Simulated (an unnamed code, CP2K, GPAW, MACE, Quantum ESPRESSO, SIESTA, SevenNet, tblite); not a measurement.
**GPAW on random rock-salt alloy of CaS and PbS (64 atoms): settings against a plane-wave reference**

Wanted: GPAW inputs and outputs for random rock-salt alloy of CaS and PbS (64 atoms), checked against a plane-wave reference.

Calculated with GPAW 26.7.0; the method is named at each step.

## 1. The starting structure

The cell holds 64 atoms: 24 Ca, 32 S and 8 Pb. Cell: a = 11.503 Å, b = 11.503 Å, c = 11.503 Å, α = 90.0°, β = 90.0°, γ = 90.0°. It derives from CaS (rock-salt), repeated 2×2×2. Rock-salt CaS, 2 x 2 x 2 conventional cells, 8 of 32 Ca sites given to Pb at random (x = 0.250), lattice by Vegard's rule (a = 5.752 Å); not relaxed, displaced by a Gaussian of 0.02 Å. Then every atom was moved at random, 0.02 Å r.m.s. a Cartesian component.

The yardstick, on the same geometry:

* method: Kohn-Sham DFT, PBE, SSSP efficiency 1.3.0 pseudopotentials, plane waves (Quantum ESPRESSO 7.5); sssp-pbe-1.3.0-efficiency, cutoffs 45/360 Ry, Γ point
* r.m.s. force component: 0.2982 eV/Å
* longest force: 1.12 eV/Å
* pressure: 2.061 GPa
* gap (highest filled to lowest empty level): 1.903 eV
* time: 5.4 min on 4 MPI ranks of Arm Neoverse V2, shared host
* CPU time: 22 min

## 2. PBE, LCAO dzp, h 0.2 Å

Method: Kohn-Sham DFT, PBE, PAW, atomic orbitals (dzp).

The input, run.py:

```python
import numpy as np
from ase.io import read
from gpaw import GPAW, FermiDirac

atoms = read("structure.xyz")
atoms.calc = GPAW(
    mode="lcao",
    basis="dzp",
    h=0.2,
    xc="PBE",
    kpts={"size": (1, 1, 1), "gamma": True},
    occupations=FermiDirac(0.05),
    maxiter=200,
    symmetry={"point_group": False},
    txt="gpaw.txt",
)
energy = atoms.get_potential_energy(force_consistent=True)
forces = atoms.get_forces()
print(f"energy {energy:.6f} eV")
print("forces (eV/A)")
for i, (a, f) in enumerate(zip(atoms, forces)):
    print(f"{i:4d} {a.symbol:2s} {f[0]:10.5f} {f[1]:10.5f} {f[2]:10.5f}")
print(f"Fermi level {atoms.calc.get_fermi_level():.4f} eV")
for k in range(len(atoms.calc.get_ibz_k_points())):
    for s in range(atoms.calc.get_number_of_spins()):
        e = atoms.calc.get_eigenvalues(kpt=k, spin=s)
        n = np.searchsorted(e, atoms.calc.get_fermi_level())
        print(f"k {k} spin {s} levels about the Fermi level:", np.round(e[max(n - 6, 0):n], 4).tolist(), "|", np.round(e[n:n + 6], 4).tolist())
```

The input, structure.xyz:

```xyz
64
Lattice="11.50300 0.00000 0.00000 0.00000 11.50300 0.00000 0.00000 0.00000 11.50300" Properties=species:S:1:pos:R:3 pbc="T T T"
Ca 0.01817 0.09271 0.02485
S 2.90922 0.05625 0.01254
Pb 11.48229 2.91382 2.86735
S 2.89864 2.88794 2.88495
Ca 2.84412 11.46009 2.89795
S 11.50173 11.50208 2.87149
Ca 2.84561 2.82916 11.50288
S 11.47999 2.86425 0.01242
Pb 0.04222 11.48310 5.70100
S 2.82192 11.47447 5.69767
Ca 11.46354 2.84665 8.66118
S 2.82353 2.88829 8.60045
Ca 2.87759 11.47769 8.56329
S 11.44986 0.00276 8.61264
Pb 2.89933 2.87069 5.74621
S 11.48851 2.89623 5.72884
Ca 11.47942 5.69030 0.04452
S 2.84550 5.77819 11.47827
Ca 11.44525 8.60528 2.87817
S 2.91567 8.60068 2.85689
Ca 2.86620 5.74966 2.87540
S 0.04831 5.75840 2.90002
Pb 2.88219 8.67982 0.03900
S 11.49161 8.67407 0.01645
Pb 11.44652 5.74736 5.73022
S 2.94235 5.75311 5.78509
Ca 0.02186 8.61241 8.63737
S 2.85401 8.64416 8.62944
Ca 2.84446 5.75000 8.64830
S 11.49966 5.70928 8.60574
Ca 2.89496 8.64830 5.77232
S 0.01645 8.64427 5.70215
Ca 5.78417 0.02703 11.49161
S 8.57261 0.01679 11.49909
Pb 5.75323 2.87092 2.85044
S 8.60712 2.87955 2.85240
Ca 8.60585 0.01254 2.89956
S 5.75069 11.49840 2.86356
Ca 8.62690 2.86206 0.03071
S 5.66615 2.87322 0.00299
Ca 5.69226 11.48310 5.70250
S 8.63312 0.00817 5.73540
Ca 5.75162 2.87080 8.60781
S 8.69305 2.89438 8.63691
Ca 8.57135 0.02416 8.62000
S 5.76795 0.01139 8.60896
Ca 8.59090 2.89174 5.76956
S 5.69686 2.86724 5.73390
Ca 5.77876 5.75990 11.50001
S 8.64082 5.73482 0.03405
Ca 5.77416 8.61621 2.93211
S 8.60344 8.61805 2.84136
Pb 8.63691 5.72205 2.88886
S 5.69191 5.75138 2.86126
Ca 8.69190 8.62345 0.02243
S 5.74943 8.67936 0.01035
[... 4 atom lines left out ...]
Pb 8.66429 5.78026 8.58331
S 5.74000 5.77750 8.58745
Ca 8.64727 8.67280 5.76220
S 5.74448 8.59355 5.76059
```

Started as:

```bash
OMP_NUM_THREADS=1 python run.py > output.txt
```

What it wrote:

```text
energy -305.948957 eV
forces (eV/A)
   0 Ca   -0.10820   -0.50684   -0.16771
   1 S    -0.20439    0.35236   -0.07087
   2 Pb    0.20024   -0.27987    0.26733
   3 S    -0.28009   -0.11717   -0.67408
   4 Ca    0.13975    0.18307   -0.27478
   5 S    -0.07229   -0.44859   -0.61192
   6 Ca    0.09183    0.35690    0.02749
   7 S     0.01017    0.13993   -0.59144
   8 Pb   -0.50348    0.11943    0.30738
   9 S     0.92108   -0.50142    0.17677
  10 Ca    0.24180    0.01818   -0.33562
  11 S     0.19509   -0.16918    0.72249
  12 Ca   -0.12447    0.13562    0.29416
  13 S     0.24003   -0.04995    0.57166
  14 Pb   -0.40843    0.26400   -0.03824
  15 S    -0.69861   -0.04771    0.58265
  16 Ca    0.13913    0.33268   -0.21931
  17 S     0.03511   -0.60520    0.12297
  18 Ca    0.29064    0.12542   -0.03486
  19 S    -0.16817    0.15766    0.77044
  20 Ca    0.10437   -0.05576    0.02660
  21 S     0.19358    0.57897   -0.72990
  22 Pb   -0.01678   -0.15569   -0.21817
  23 S    -0.55527   -0.10670   -0.04171
[...]
56 Ca   -0.03070    0.00209    0.07265
  57 S    -0.78751    0.02841    0.01505
  58 Ca   -0.36251   -0.06927   -0.01997
  59 S     0.16339    0.80655    0.04890
  60 Pb   -0.23664   -0.19962    0.26341
  61 S    -0.44692   -0.12999    0.13459
  62 Ca   -0.01487   -0.09158   -0.08503
  63 S     0.18164    0.18945    0.04059
Fermi level 6.2575 eV
k 0 spin 0 levels about the Fermi level: [4.3219, 4.4013, 4.8506, 5.2107, 5.2668, 5.3109] | [7.2241, 7.2363, 7.2578, 7.5953, 7.6119, 7.6507]
```

gpaw.txt:

```text
Input parameters:
  mode=LCAO(),
  basis={'default': 'dzp'},
  h=0.2,
  kpts=MonkhorstPack(size=(1, 1, 1), gamma=True),
  maxiter=200,
  occupations=Occupations(name='fermi-dirac', width=0.05, fixmagmom=False),
  symmetry=Symmetry(point_group=False),
  xc=XC(name='PBE')
Unit cell  # Å
| periodic |         x |         y |         z |   lengths |    angles |
|----------|-----------|-----------|-----------|-----------|-----------|
|      yes | 11.503000 |  0.000000 |  0.000000 | 11.503000 | 90.000000 |
|      yes |  0.000000 | 11.503000 |  0.000000 | 11.503000 | 90.000000 |
|      yes |  0.000000 |  0.000000 | 11.503000 | 11.503000 | 90.000000 |
Number of symmetries: 1
Symmetry operations  # r_c * U_cc + t_c -> r_c
|   | kind |            matrix            |
|---|------|------------------------------|
| 0 |  E   |  1, 0, 0,  0, 1, 0,  0, 0, 1 |
BZ-sampling:
  Number of BZ points: 1
  Number of IBZ points: 1
  Monkhorst-Pack size: [1, 1, 1]
  Monkhorst-Pack shift: [0, 0, 0]
[... lines left out ...]
Reference energy: -5329900.405207  # eV
eigensolver:
density mixing:
  MSR1-Mixer
occupation numbers:
  Fermi-Dirac:
    width: 0.0500  # eV
FastPoissonSolver using
    Stencil: 6*3+1=19 point O(h^6) finite-difference Laplacian
xc functional:
  name: PBE with 2 nearest neighbor stencil
interpolation: tri-quintic # 5. degree polynomial
convergence criteria:
- Maximum [total energy] change in last 3 cyles: 0.0005 eV / valence electron
- Maximum integral of absolute [dens]ity change: 0.0001 electrons / valence electron
- Maximum integral of absolute [eigenst]ate change: 4e-08 eV^2 / valence electron
maximum number of iterations: 200
SCF iterations
|iter     |      energy | eigst |  dens |
|---------|-------------|-------|-------|
|iter:   1| -310.608427 |      c|       |
|iter:   2| -309.208225 |      c| -1.29 |
|iter:   3| -305.945339 |      c| -1.32 |
|iter:   4| -306.097200 |      c| -1.80 |
|iter:   5| -305.947987c|      c| -2.12 |
|iter:   6| -305.951680c|      c| -2.37 |
|iter:   7| -305.949092c|      c| -3.02 |
|iter:   8| -305.948969c|      c| -3.62 |
|iter:   9| -305.948957c|      c| -4.08c|
Converged in 9 steps
Energy contributions relative to reference atoms: (reference = -5329900.405207)
Energy contributions:
  Kinetic:         547.859725
  Coulomb:        -491.031487
  Zero:             -0.290910
  External:          0.000000
  Xc:             -362.486285
  Entropy:          -0.000000
  Spinorbit:         0.000000
  ----------------------------
  Free energy:    -305.948957
  Extrapolated:   -305.948957
dipole moment: (226.483247, -57.331010, -223.982934)  # |e|*Ang
Fermi level: 6.257
Eigenvalues  # (at kpt = [0.000, 0.000, 0.000])
| band index |      eig [eV] | occ [0-2] |
|------------|---------------|-----------|
|          0 |       -35.073 |     2.000 |
|        ... |               |           |
|        264 |         4.315 |     2.000 |
|        265 |         4.320 |     2.000 |
[...]
|        279 |         7.931 |     0.000 |
|        ... |               |           |
|        319 |         9.658 |     0.000 |
Gap: 1.913 eV
Transition (v -> c):
  (s=0, k=0, n=271, [0.00, 0.00, 0.00]) -> (s=0, k=0, n=272, [0.00, 0.00, 0.00])
No difference between direct/indirect transitions
```

Banners, paths, timers and routine set-up lines are dropped from the logs unmarked, and long logs keep their key lines alone; longer cuts are marked.

Numbers from this run, and their distance from the reference:

| Quantity | Value |
| --- | --- |
| r.m.s. force component | 0.3134 eV/Å |
| r.m.s. difference of force components | 27.3 meV/Å |
| longest difference of force vectors | 97.43 meV/Å |
| force difference over r.m.s. force | 9.155 % |
| slope of forces against the reference's | 1.048 |
| correlation of force components | 0.9972 |
| gap (highest filled to lowest empty level) | 1.913 eV |
| gap difference | 0.0106 eV |

Length of the force difference by element (eV/Å):

| element | atoms | mean | most |
| --- | --- | --- | --- |
| Ca | 24 | 0.018 | 0.034 |
| Pb | 8 | 0.035 | 0.053 |
| S | 32 | 0.057 | 0.097 |

Levels nearest the highest filled one (eV from it): -0.99, -0.91, -0.46, -0.10, -0.04, 0.00, 1.91, 1.93, 1.95, 2.28, 2.30, 2.34.

The surroundings of S48, which bears the longest force, nearest first, numbered as they follow in the input and with coordinates relative to it.

| atom | x | y | z | distance (Å) | bonds | Fx | Fy | Fz (eV/Å) |
| --- | --- | --- | --- | --- | --- | --- | --- | --- |
| S48 | 0.00 | 0.00 | 0.00 | 0.00 | 6 | 1.00 | -0.07 | 0.63 |
| Pb15 | -2.80 | 0.00 | 0.01 | 2.80 | 6 | -0.41 | 0.26 | -0.04 |
| Ca43 | 0.05 | 0.00 | 2.87 | 2.87 | 6 | -0.11 | 0.14 | 0.09 |
| Ca57 | 0.06 | 2.88 | 0.00 | 2.88 | 6 | -0.03 | 0.00 | 0.07 |
| Pb35 | 0.06 | 0.00 | -2.88 | 2.88 | 6 | -0.21 | -0.02 | -0.01 |
| Ca41 | 0.00 | -2.89 | -0.03 | 2.89 | 6 | 0.27 | 0.01 | 0.10 |
| Ca47 | 2.89 | 0.02 | 0.04 | 2.89 | 6 | 0.21 | -0.10 | -0.10 |
| S26 | -2.75 | 2.89 | 0.05 | 3.99 | 6 | 0.07 | 0.55 | -0.13 |
| S4 | -2.80 | 0.02 | -2.85 | 3.99 | 6 | -0.28 | -0.12 | -0.67 |

Atoms are counted from 1 here, from 0 in the log.

Forces lie 9.2 % from the reference's.

## 3. PBE, LCAO dzp, h 0.2 Å, other mixer settings

Method: Kohn-Sham DFT, PBE, PAW, atomic orbitals (dzp).

run.py: that of step 2 with these lines changed.

```diff
@@ -2,3 +2,3 @@
 from ase.io import read
-from gpaw import GPAW, FermiDirac
+from gpaw import GPAW, FermiDirac, Mixer
 
@@ -12,2 +12,3 @@
     occupations=FermiDirac(0.05),
+    mixer=Mixer(0.03, 7, 100),
     maxiter=200,
```

structure.xyz is that of step 2.

What it wrote:

```text
energy -305.948950 eV
forces (eV/A)
   0 Ca   -0.10771   -0.50638   -0.16728
   1 S    -0.20056    0.35539   -0.06806
   2 Pb    0.20241   -0.27877    0.27038
   3 S    -0.28110   -0.11830   -0.67190
   4 Ca    0.14074    0.18398   -0.27416
   5 S    -0.06741   -0.44763   -0.61240
   6 Ca    0.09329    0.35704    0.02934
   7 S     0.00820    0.14258   -0.59120
   8 Pb   -0.49966    0.12196    0.30609
   9 S     0.92449   -0.50014    0.17466
  10 Ca    0.24162    0.01803   -0.33646
  11 S     0.19460   -0.17165    0.72247
[...]
59 S     0.16010    0.80658    0.04848
  60 Pb   -0.24269   -0.19524    0.26263
  61 S    -0.44765   -0.12475    0.13707
  62 Ca   -0.01648   -0.09237   -0.08456
  63 S     0.18390    0.18668    0.04284
Fermi level 6.2576 eV
k 0 spin 0 levels about the Fermi level: [4.3219, 4.4013, 4.8505, 5.211, 5.2671, 5.3106] | [7.2238, 7.2359, 7.2576, 7.5953, 7.612, 7.6502]
```

gpaw.txt:

```text
Input parameters:
  mode=LCAO(),
  basis={'default': 'dzp'},
  h=0.2,
  kpts=MonkhorstPack(size=(1, 1, 1), gamma=True),
  maxiter=200,
  mixer=Pulay(name='pulay', nmaxold=7, beta=0.03, weight=100, sigma=0.015, g_ss=None),
  occupations=Occupations(name='fermi-dirac', width=0.05, fixmagmom=False),
[... lines left out ...]
  Fermi-Dirac:
[... lines left out ...]
convergence criteria:
- Maximum [total energy] change in last 3 cyles: 0.0005 eV / valence electron
[... lines left out ...]
Converged in 15 steps
[... lines left out ...]
  Free energy:    -305.948950
[... lines left out ...]
Fermi level: 6.258
[... lines left out ...]
|          0 |       -35.073 |     2.000 |
|        ... |               |           |
|        264 |         4.315 |     2.000 |
|        265 |         4.319 |     2.000 |
[...]
|        279 |         7.930 |     0.000 |
|        ... |               |           |
|        319 |         9.658 |     0.000 |
Gap: 1.913 eV
Transition (v -> c):
  (s=0, k=0, n=271, [0.00, 0.00, 0.00]) -> (s=0, k=0, n=272, [0.00, 0.00, 0.00])
No difference between direct/indirect transitions
```

Compared with the plane-wave run:

| Property | Result |
| --- | --- |
| r.m.s. force component | 0.3139 eV/Å |
| r.m.s. difference of force components | 27.15 meV/Å |
| longest difference of force vectors | 97.45 meV/Å |
| force difference over r.m.s. force | 9.103 % |
| slope of forces against the reference's | 1.05 |
| correlation of force components | 0.9974 |
| gap (highest filled to lowest empty level) | 1.913 eV |
| gap difference | 0.0106 eV |
| energy less the same-level run's | 0.0001 meV/atom |
| r.m.s. force difference from the same-level run | 2.395 meV/Å |

Against the first run (9.2 %), the force difference from the reference is 9.1 % (15 SCF steps against 9): another solver or mixer reaches the same state.

## 4. PBE, LCAO szp(dzp), h 0.2 Å

Method: Kohn-Sham DFT, PBE, PAW, atomic orbitals (szp(dzp)).

run.py: that of step 3 with these lines changed.

```diff
@@ -2,3 +2,3 @@
 from ase.io import read
-from gpaw import GPAW, FermiDirac, Mixer
+from gpaw import GPAW, FermiDirac
 
@@ -7,3 +7,3 @@
     mode="lcao",
-    basis="dzp",
+    basis="szp(dzp)",
     h=0.2,
@@ -12,3 +12,2 @@
     occupations=FermiDirac(0.05),
-    mixer=Mixer(0.03, 7, 100),
     maxiter=200,
```

structure.xyz is that of step 3.

What it wrote:

```text
energy -301.389964 eV
forces (eV/A)
   0 Ca   -0.11838   -0.52009   -0.17765
   1 S    -0.21047    0.36846   -0.06596
   2 Pb    0.20422   -0.28178    0.30972
   3 S    -0.28670   -0.11621   -0.69081
   4 Ca    0.14931    0.18915   -0.28598
   5 S    -0.06496   -0.44394   -0.62366
   6 Ca    0.10820    0.35775    0.02582
   7 S     0.00629    0.14607   -0.60266
   8 Pb   -0.52623    0.14731    0.31988
   9 S     0.94823   -0.50561    0.17702
  10 Ca    0.24595    0.01853   -0.33833
  11 S     0.19731   -0.17319    0.73254
  12 Ca   -0.12148    0.14221    0.31054
  13 S     0.25334   -0.04593    0.56956
  14 Pb   -0.45063    0.27002   -0.04874
  15 S    -0.70128   -0.05009    0.58173
  16 Ca    0.14459    0.34181   -0.22903
  17 S     0.03668   -0.61274    0.13018
  18 Ca    0.29870    0.13210   -0.03095
  19 S    -0.17258    0.16255    0.78793
  20 Ca    0.11355   -0.05437    0.02350
  21 S     0.18799    0.58059   -0.74502
  22 Pb   -0.01384   -0.17178   -0.23083
  23 S    -0.57435   -0.11623   -0.04027
[...]
56 Ca   -0.04684    0.01940    0.08675
  57 S    -0.80235    0.02121    0.01767
  58 Ca   -0.36639   -0.06921   -0.02723
  59 S     0.16152    0.81372    0.04323
  60 Pb   -0.24288   -0.20952    0.25840
  61 S    -0.44648   -0.13210    0.13786
  62 Ca   -0.02678   -0.08908   -0.08300
  63 S     0.18549    0.19031    0.03535
Fermi level 6.4393 eV
k 0 spin 0 levels about the Fermi level: [4.4161, 4.4609, 4.914, 5.2804, 5.3386, 5.3839] | [7.5131, 7.5267, 7.5567, 7.7648, 7.7861, 7.8375]
```

gpaw.txt:

```text
Input parameters:
  mode=LCAO(),
  basis={'default': 'szp(dzp)'},
  h=0.2,
  kpts=MonkhorstPack(size=(1, 1, 1), gamma=True),
  maxiter=200,
  occupations=Occupations(name='fermi-dirac', width=0.05, fixmagmom=False),
  symmetry=Symmetry(point_group=False),
  xc=XC(name='PBE')
Unit cell  # Å
| periodic |         x |         y |         z |   lengths |    angles |
[... lines left out ...]
  Fermi-Dirac:
[... lines left out ...]
convergence criteria:
- Maximum [total energy] change in last 3 cyles: 0.0005 eV / valence electron
[... lines left out ...]
Converged in 9 steps
[... lines left out ...]
  Free energy:    -301.389964
  Extrapolated:   -301.389964
dipole moment: (226.841274, -57.312142, -224.371247)  # |e|*Ang
Fermi level: 6.439
Eigenvalues  # (at kpt = [0.000, 0.000, 0.000])
| band index |      eig [eV] | occ [0-2] |
|------------|---------------|-----------|
|          0 |       -35.096 |     2.000 |
|        ... |               |           |
|        264 |         4.408 |     2.000 |
|        265 |         4.413 |     2.000 |
[...]
|        279 |         8.203 |     0.000 |
|        ... |               |           |
|        319 |         9.787 |     0.000 |
Gap: 2.129 eV
Transition (v -> c):
  (s=0, k=0, n=271, [0.00, 0.00, 0.00]) -> (s=0, k=0, n=272, [0.00, 0.00, 0.00])
No difference between direct/indirect transitions
```

Against the reference:

```yaml
r_m_s_force_component: 0.3196 eV/Å
r_m_s_difference_of_force_components: 30.64 meV/Å
longest_difference_of_force_vectors: 104.7 meV/Å
force_difference_over_r_m_s_force: 10.28 %
slope_of_forces_against_the_reference_s: 1.069
correlation_of_force_components: 0.9975
spacing_of_highest_filled_and_lowest_empty_level: 2.129 eV
gap_difference: 0.2266 eV
```

This is a coarse setting, run to see what it loses.

Against the first run (9.2 %), the force difference from the reference is 10 %, with 784 basis functions against 1296: the smaller basis costs accuracy.

(Continued in part 2 of 2.)

[Also dropped from logs without a mark: logging warnings of Python, and SIESTA's first energy breakdown and zero terms.]

[Logs are printed without paths, hosts, clocks, repeated set-up lines and the standing remarks that a program may print on its own settings, such as how far it seeks lower states.]

[Hosts, paths, dates, database ids (printed as entryN), source tags and the programs' standing remarks are cut or masked in the printed files.]
